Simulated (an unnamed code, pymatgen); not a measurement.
# Powder indexing, worked

A single-phase powder gives the lines below with Cu Kα (mean) X-rays, λ = 1.54184 Å. Its formula is CdMo3. Its calculated density is 10.22 g/cm³.

The pattern is calculated, not measured: kinematic powder X-ray diffraction, neutral independent atoms without anomalous dispersion, Lorentz-polarisation factor of an unpolarised beam without monochromator (pymatgen; no thermal factor). Listed are lines of intensity 0.1 or more between 5° and 95°.

2θ in degrees (relative intensity): 24.855 (1.2), 35.437 (41), 39.786 (100), 43.770 (89), 50.987 (0.2), 57.529 (0.2), 63.625 (6.7), 66.551 (21), 69.413 (43), 74.989 (16), 80.423 (0.1), 85.771 (12), 88.428 (20), 91.081 (11)

Q: What are the crystal system, the lattice parameters and the possible space groups?

Take 1/d² = (2 sin θ/λ)² for each line. The values are whole multiples N of one number, 0.038963 Å⁻², so the metric is cubic with N = h² + k² + l².

| 2θ (°) | 1/d² (Å⁻²) | N | hkl | a = d√N (Å) |
| --- | --- | --- | --- | --- |
| 24.855 | 0.07793 | 2 | 110 | 5.0661 |
| 35.437 | 0.15585 | 4 | 200 | 5.0662 |
| 39.786 | 0.19481 | 5 | 210 | 5.0661 |
| 43.770 | 0.23378 | 6 | 211 | 5.0661 |
| 50.987 | 0.31170 | 8 | 220 | 5.0661 |
| 57.529 | 0.38963 | 10 | 310 | 5.0661 |
| 63.625 | 0.46756 | 12 | 222 | 5.0661 |
| 66.551 | 0.50652 | 13 | 320 | 5.0661 |
| 69.413 | 0.54547 | 14 | 321 | 5.0661 |
| 74.989 | 0.62340 | 16 | 400 | 5.0661 |
| 80.423 | 0.70133 | 18 | 411, 330 | 5.0661 |
| 85.771 | 0.77926 | 20 | 420 | 5.0661 |
| 88.428 | 0.81822 | 21 | 421 | 5.0661 |
| 91.081 | 0.85717 | 22 | 332 | 5.0661 |

Cell: a = 5.0661 Å; volume 130.0 Å³.

In the true structure no condition holds for general hkl: the lattice is primitive. Further conditions: hhl: l=2n (conditions on zones mark glide planes, those on rows screw axes). Absences alone leave P-43n and Pm-3n; intensities must choose among them.

Z = ρV/(1.6605 M) = 10.22 × 130.0/(1.6605 × 400.23) = 2.00, so Z = 2.

Structure used (CdMo3, Pm-3n (no. 223)):

| site | atom | x | y | z |
| --- | --- | --- | --- | --- |
| 2a | Cd | 1/2 | 1/2 | 1/2 |
| 6c | Mo | 0 | 1/2 | 1/4 |

A made-up structure: cell and coordinates come from a r2SCAN relaxation of a made-up starting structure.

Run times and hardware (CdMo3), all on 4 threads of Arm Neoverse V1, shared host:

| program | run | level | atoms | k-mesh | cutoff | wall time |
| --- | --- | --- | --- | --- | --- | --- |
| pymatgen | X-ray powder pattern | – | – | – | – | 1.4 s |
| unnamed code | cell relaxation | r2SCAN | 8 | 5×5×5 | 500 eV | 21 s |

[A formula made up here can match a known compound.]
